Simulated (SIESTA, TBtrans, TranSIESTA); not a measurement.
# Green-function transport: Ga chain with one Ti atom in line, part 4 of 4

A study of how the conductance of Ga chain with one Ti atom in line changes with the level of theory. The current runs along the third cell vector; the first and last atoms are layers of the leads.

SIESTA 5.4.2, TranSIESTA 5.4.2 and TBtrans 5.4.2; PBE, numerical atomic orbitals (DZP), PseudoDojo norm-conserving files converted to PSML; other levels are named step by step (the session's first sound run).

So far, transmission at the Fermi level: step 4 (T(E) at 0 V, case PBE, DZP) 2.34; step 6 (transmission at zero bias, case energy shift 0.02 Ry) 2.33; step 8 (transmission at zero bias, case functional LDA) 2.38; step 10 (T(E) at 0 V, case two zetas on s and p semicore shells) 2.35; step 12 (T(E) at 0 V, case basis SZP) 2.42.

### Step 15. Self-consistent junction, 0 V, case lead nz 1

This step: PBE, numerical atomic orbitals (DZP), PseudoDojo norm-conserving files converted to PSML; open system by non-equilibrium Green functions (TranSIESTA 5.4.2).

System of this step: Ga chain with one Ti atom in line. The cell holds 11 atoms: 10 Ga and 1 Ti. Cell: a = 9.000 Å, b = 9.000 Å, c = 27.751 Å, α = 90.0°, β = 90.0°, γ = 90.0°. Regions: left electrode layer, 3 atoms (3 Ga); scattering region, 5 atoms (4 Ga and 1 Ti); right electrode layer, 3 atoms (3 Ga). Vacuum lies along a and b. The structure's axis is c.

Changed here: lead nz 1. The electrode was run again at this level first.

File DEV.fdf:

```
SystemLabel DEV
NumberOfAtoms 11
NumberOfSpecies 2
%block ChemicalSpeciesLabel
  1 31 Ga
  2 22 Ti
%endblock ChemicalSpeciesLabel
LatticeConstant 1.0 Ang
%block LatticeVectors
  9.000000 0.000000 0.000000
  0.000000 9.000000 0.000000
  0.000000 0.000000 27.751400
%endblock LatticeVectors
AtomicCoordinatesFormat Ang
%block AtomicCoordinatesAndAtomicSpecies
  4.500000 4.500000 1.275000 1
  4.500000 4.500000 3.825000 1
  4.500000 4.500000 6.375000 1
  4.500000 4.500000 8.925000 1
  4.500000 4.500000 11.475000 1
  4.500000 4.500000 13.875700 2
  4.500000 4.500000 16.276400 1
  4.500000 4.500000 18.826400 1
  4.500000 4.500000 21.376400 1
  4.500000 4.500000 23.926400 1
  4.500000 4.500000 26.476400 1
%endblock AtomicCoordinatesAndAtomicSpecies
XC.Functional GGA
XC.Authors PBE
PAO.BasisSize DZP
PAO.EnergyShift 0.01 Ry
PAO.SplitNorm 0.15
Mesh.Cutoff 300 Ry
ElectronicTemperature 300 K
Spin non-polarized
MaxSCFIterations 100
SCF.MustConverge true
SCF.DM.Tolerance 0.002
SCF.H.Tolerance 0.03 eV
TS.SCF.DM.Tolerance 0.0001
TS.SCF.H.Tolerance 2.205e-04 Ry
SCF.Mixer.Method Pulay
SCF.Mixer.Weight 0.1
SCF.Mixer.History 10
WriteMullikenPop 1
%block kgrid.MonkhorstPack
  1 0 0 0.0
  0 1 0 0.0
  0 0 6 0.0
%endblock kgrid.MonkhorstPack
%block TS.Elecs
  Left
  Right
%endblock TS.Elecs
%block TS.Elec.Left
  HS ELEC.TSHS
  DM-init bulk
  chemical-potential Left
  semi-inf-direction -A3
  electrode-position 1
  bulk true
  Eta 0.0001 eV
  Out-of-core true
  tbt.Out-of-core false
%endblock TS.Elec.Left
%block TS.Elec.Right
  HS ELEC.TSHS
  DM-init bulk
  chemical-potential Right
  semi-inf-direction +A3
  electrode-position end -1
  bulk true
  Eta 0.0001 eV
  Out-of-core true
  tbt.Out-of-core false
%endblock TS.Elec.Right
%block TS.ChemPots
  Left
  Right
%endblock TS.ChemPots
%block TS.ChemPot.Left
  mu V/2
  contour.eq
    begin
      C-Left
      T-Left
    end
%endblock TS.ChemPot.Left
%block TS.Contour.C-Left
  part circle
  from -80.0 eV + V/2 to -10 kT + V/2
  points 40
  method g-legendre
%endblock TS.Contour.C-Left
%block TS.Contour.T-Left
  part tail
  from prev to inf
  points 10
  method g-fermi
%endblock TS.Contour.T-Left
%block TS.ChemPot.Right
  mu -V/2
  contour.eq
    begin
      C-Right
      T-Right
    end
%endblock TS.ChemPot.Right
%block TS.Contour.C-Right
  part circle
  from -80.0 eV - V/2 to -10 kT - V/2
  points 40
  method g-legendre
%endblock TS.Contour.C-Right
%block TS.Contour.T-Right
  part tail
  from prev to inf
  points 10
  method g-fermi
%endblock TS.Contour.T-Right
TS.Elecs.Neglect.Principal true
TS.Contours.Eq.Pole 2.5 eV
%block TS.Contours.nEq
  neq
%endblock TS.Contours.nEq
%block TS.Contour.nEq.neq
  part line
  from -|V|/2 - 5 kT to |V|/2 + 5 kT
  delta 0.02 eV
  method mid-rule
%endblock TS.Contour.nEq.neq
SaveElectrostaticPotential true
DM.UseSaveDM true
SolutionMethod transiesta
TS.Voltage 0 eV
TS.SCF.dQ.Converge false
TS.Contours.nEq.Eta 0.005 eV
```

Run with:

```
OMP_NUM_THREADS=1 mpirun -n 2 siesta DEV.fdf > dzp.v0.scf0.out
```

The program printed:

```text
[citations, the echo of the input, basis dumps, timers and the abort block are left out]
Parallelisations: MPI
NetCDF support
NetCDF-4 support
Lua support
DFT-D3 support

Runtime information:

                           ***********************
                           *  WELCOME TO SIESTA  *
                           ***********************

 NOTE: Siesta V5 introduces some new defaults for basis-set generation
 NOTE: which might lead to slightly different numerical results.
 NOTE: Please see the manual for full details and compatibility measures.

reinit: Reading from file DEV.fdf

reinit: -----------------------------------------------------------------------
reinit: System Name:
reinit: -----------------------------------------------------------------------
reinit: System Label: DEV
reinit: -----------------------------------------------------------------------

initatom: Reading input for the pseudopotentials and atomic orbitals ----------
Species number:   1 Atomic number:   31 Label: Ga
Species number:   2 Atomic number:   22 Label: Ti

Ground state valence configuration (from tables):   4s02  4p01  4d00  4f00
Ground state valence configuration (from tables):   4s02  4p00  3d02  4f00

---- Processing specs for species: Ga
Reading pseudopotential information in PSML from:
  Ga.psml
PSML file version: 1.1
Using libxc ids:  101 130
GGA--PBE XC_GGA_X_PBE--XC_GGA_C_PBE pb
Semicore shell(s) with 10 electrons included in the valence for Ga

---- Processing specs for species: Ti
Reading pseudopotential information in PSML from:
  Ti.psml
PSML file version: 1.1
Using libxc ids:  101 130
GGA--PBE XC_GGA_X_PBE--XC_GGA_C_PBE pb
Semicore shell(s) with  8 electrons included in the valence for Ti

---- Pseudopotential check for Ga

Pseudized shells:
4s( 2.00) rc: 1.65
4p( 1.00) rc: 1.75
3d(10.00) rc: 1.90
Valence configuration for ps generation: 3d:4s:4p: Total charge:  13.000000
Semicore shell(s): 3d
Fallback to non-perturbative polarization scheme for Ga
[...]
mix.SCF:    Variant                              = stable
mix.SCF:    History steps                        = 10
mix.SCF:    Linear mixing weight                 =     0.100000
mix.SCF:    Mixing weight                        =     0.100000
mix.SCF:    SVD condition                        = 0.1000E-07
FFT: Using FFTW.
redata: Save all siesta data in one NC              =   F
redata: ***********************************************************************

%block SCF.Mixers
  Pulay
%endblock SCF.Mixers

%block SCF.Mixer.Pulay
  # Mixing method
  method pulay
  variant stable

  # Mixing options
  weight 0.1000
  weight.linear 0.1000
  history 10
%endblock SCF.Mixer.Pulay

DM_history_depth set to one: no extrapolation allowed by default for geometry relaxation
Size of DM history Fstack: 1
Total number of electrons:   142.000000
Total ionic charge:   142.000000

* ProcessorY, Blocksize:    1  64

* Orbital distribution balance (max,min):   128    71

k-point displ. along   3 input, could be:     0.00    0.50
 Kpoints in:            4 . Kpoints trimmed:            4

siesta: k-grid: Number of k-points = 4
siesta: k-points from Monkhorst-Pack grid
siesta: k-cutoff (effective) =     4.500 Ang
siesta: k-point supercell and displacements
siesta: k-grid:     1     0     0      0.000
siesta: k-grid:     0     1     0      0.000
siesta: k-grid:     0     0     6      0.000

superc: Internal auxiliary supercell:     1 x     1 x     3  =       3
superc: Number of atoms, orbitals, and projectors:     33    597    594

 Kpoints in:            1 . Kpoints trimmed:            1

siesta: transiesta k-grid: Number of k-points = 1
siesta: transiesta k-points from Monkhorst-Pack grid
siesta: transiesta k-cutoff (effective) =     4.500 Ang
siesta: transiesta k-point supercell and displacements
siesta: k-grid:     1     0     0      0.000
siesta: k-grid:     0     1     0      0.000
siesta: k-grid:     0     0     1      0.000
Electrode: Left has very few k-points in the semi-infinite direction, at least 20 is recommended.
Electrode: Left is a Gamma-only calculation, this is not feasible.
Electrode: Left is a Gamma-only calculation, this is not feasible.
Erroneous electrode setup, check out-put
Erroneous electrode setup, check out-put
Erroneous electrode setup, check out-put
Stopping Program from Node:    0
Erroneous electrode setup, check out-put
Stopping Program from Node:    1
Stopping Program from Node:    0
Stopping Program from Node:    1
```

It took 0.79 s on 2 MPI ranks of Arm Neoverse V2, shared host; peak memory 0.2 GiB.

The program refused the input before any cycle.

This run ended without a result.

### Step 16. Outcome

| Property | Result |
| --- | --- |
| conductance, PBE, DZP | 2.33 G₀ |
| conductance, energy shift 0.02 Ry | 2.31 G₀ |
| conductance, functional LDA | 2.37 G₀ |
| conductance, two zetas on s and p semicore shells | 2.34 G₀ |
| conductance, basis SZP | 2.41 G₀ |

**Reading.** The conductance is 2.33 G0 by PBE, DZP and spans 2.31 (energy shift 0.02 Ry) to 2.41 G0 (basis SZP) over the 5 levels of the ladder counted here; side tests aren't counted. So the choice hardly matters here. In the case PBE, DZP the junction passes 78 % of what the lead's channels allow. Among rungs that give a conductance the cost spans 1.6 to 2.7 core-minutes on shared hosts, where costs within about 30 % count as alike and the number of cycles enters too; among the ladder's rungs the cheapest within 10 % of the conductance by PBE, DZP is functional LDA, energy shift 0.02 Ry or basis SZP, a match at the Fermi level that need not hold over the whole curve. The geometry stands as built, unrelaxed; at zero bias the first case bears forces up to 1.1 eV/Å on atoms away from the electrode layers. No spin polarisation was allowed, although thin structures of Ti can carry moments. The leads are evenly spaced chains of single atoms, an idealisation: real ones can dimerise or buckle, and some carry moments. Of the session's 18 records, 4 are not shown: repeated electrode runs and relaxations, cycles of the same form as earlier ones, some side tests of settings, or summaries that rest on unsound runs.

[Logs are printed without paths, hosts, clocks, repeated set-up lines and the standing remarks that a program may print on its own settings, such as how far it seeks lower states.]

[Hosts, paths, dates, database ids (printed as entryN), source tags and the programs' standing remarks are cut or masked in the printed files.]

[The hand estimate by Mott's formula is printed only where it lies within 25 % of the full integral.]
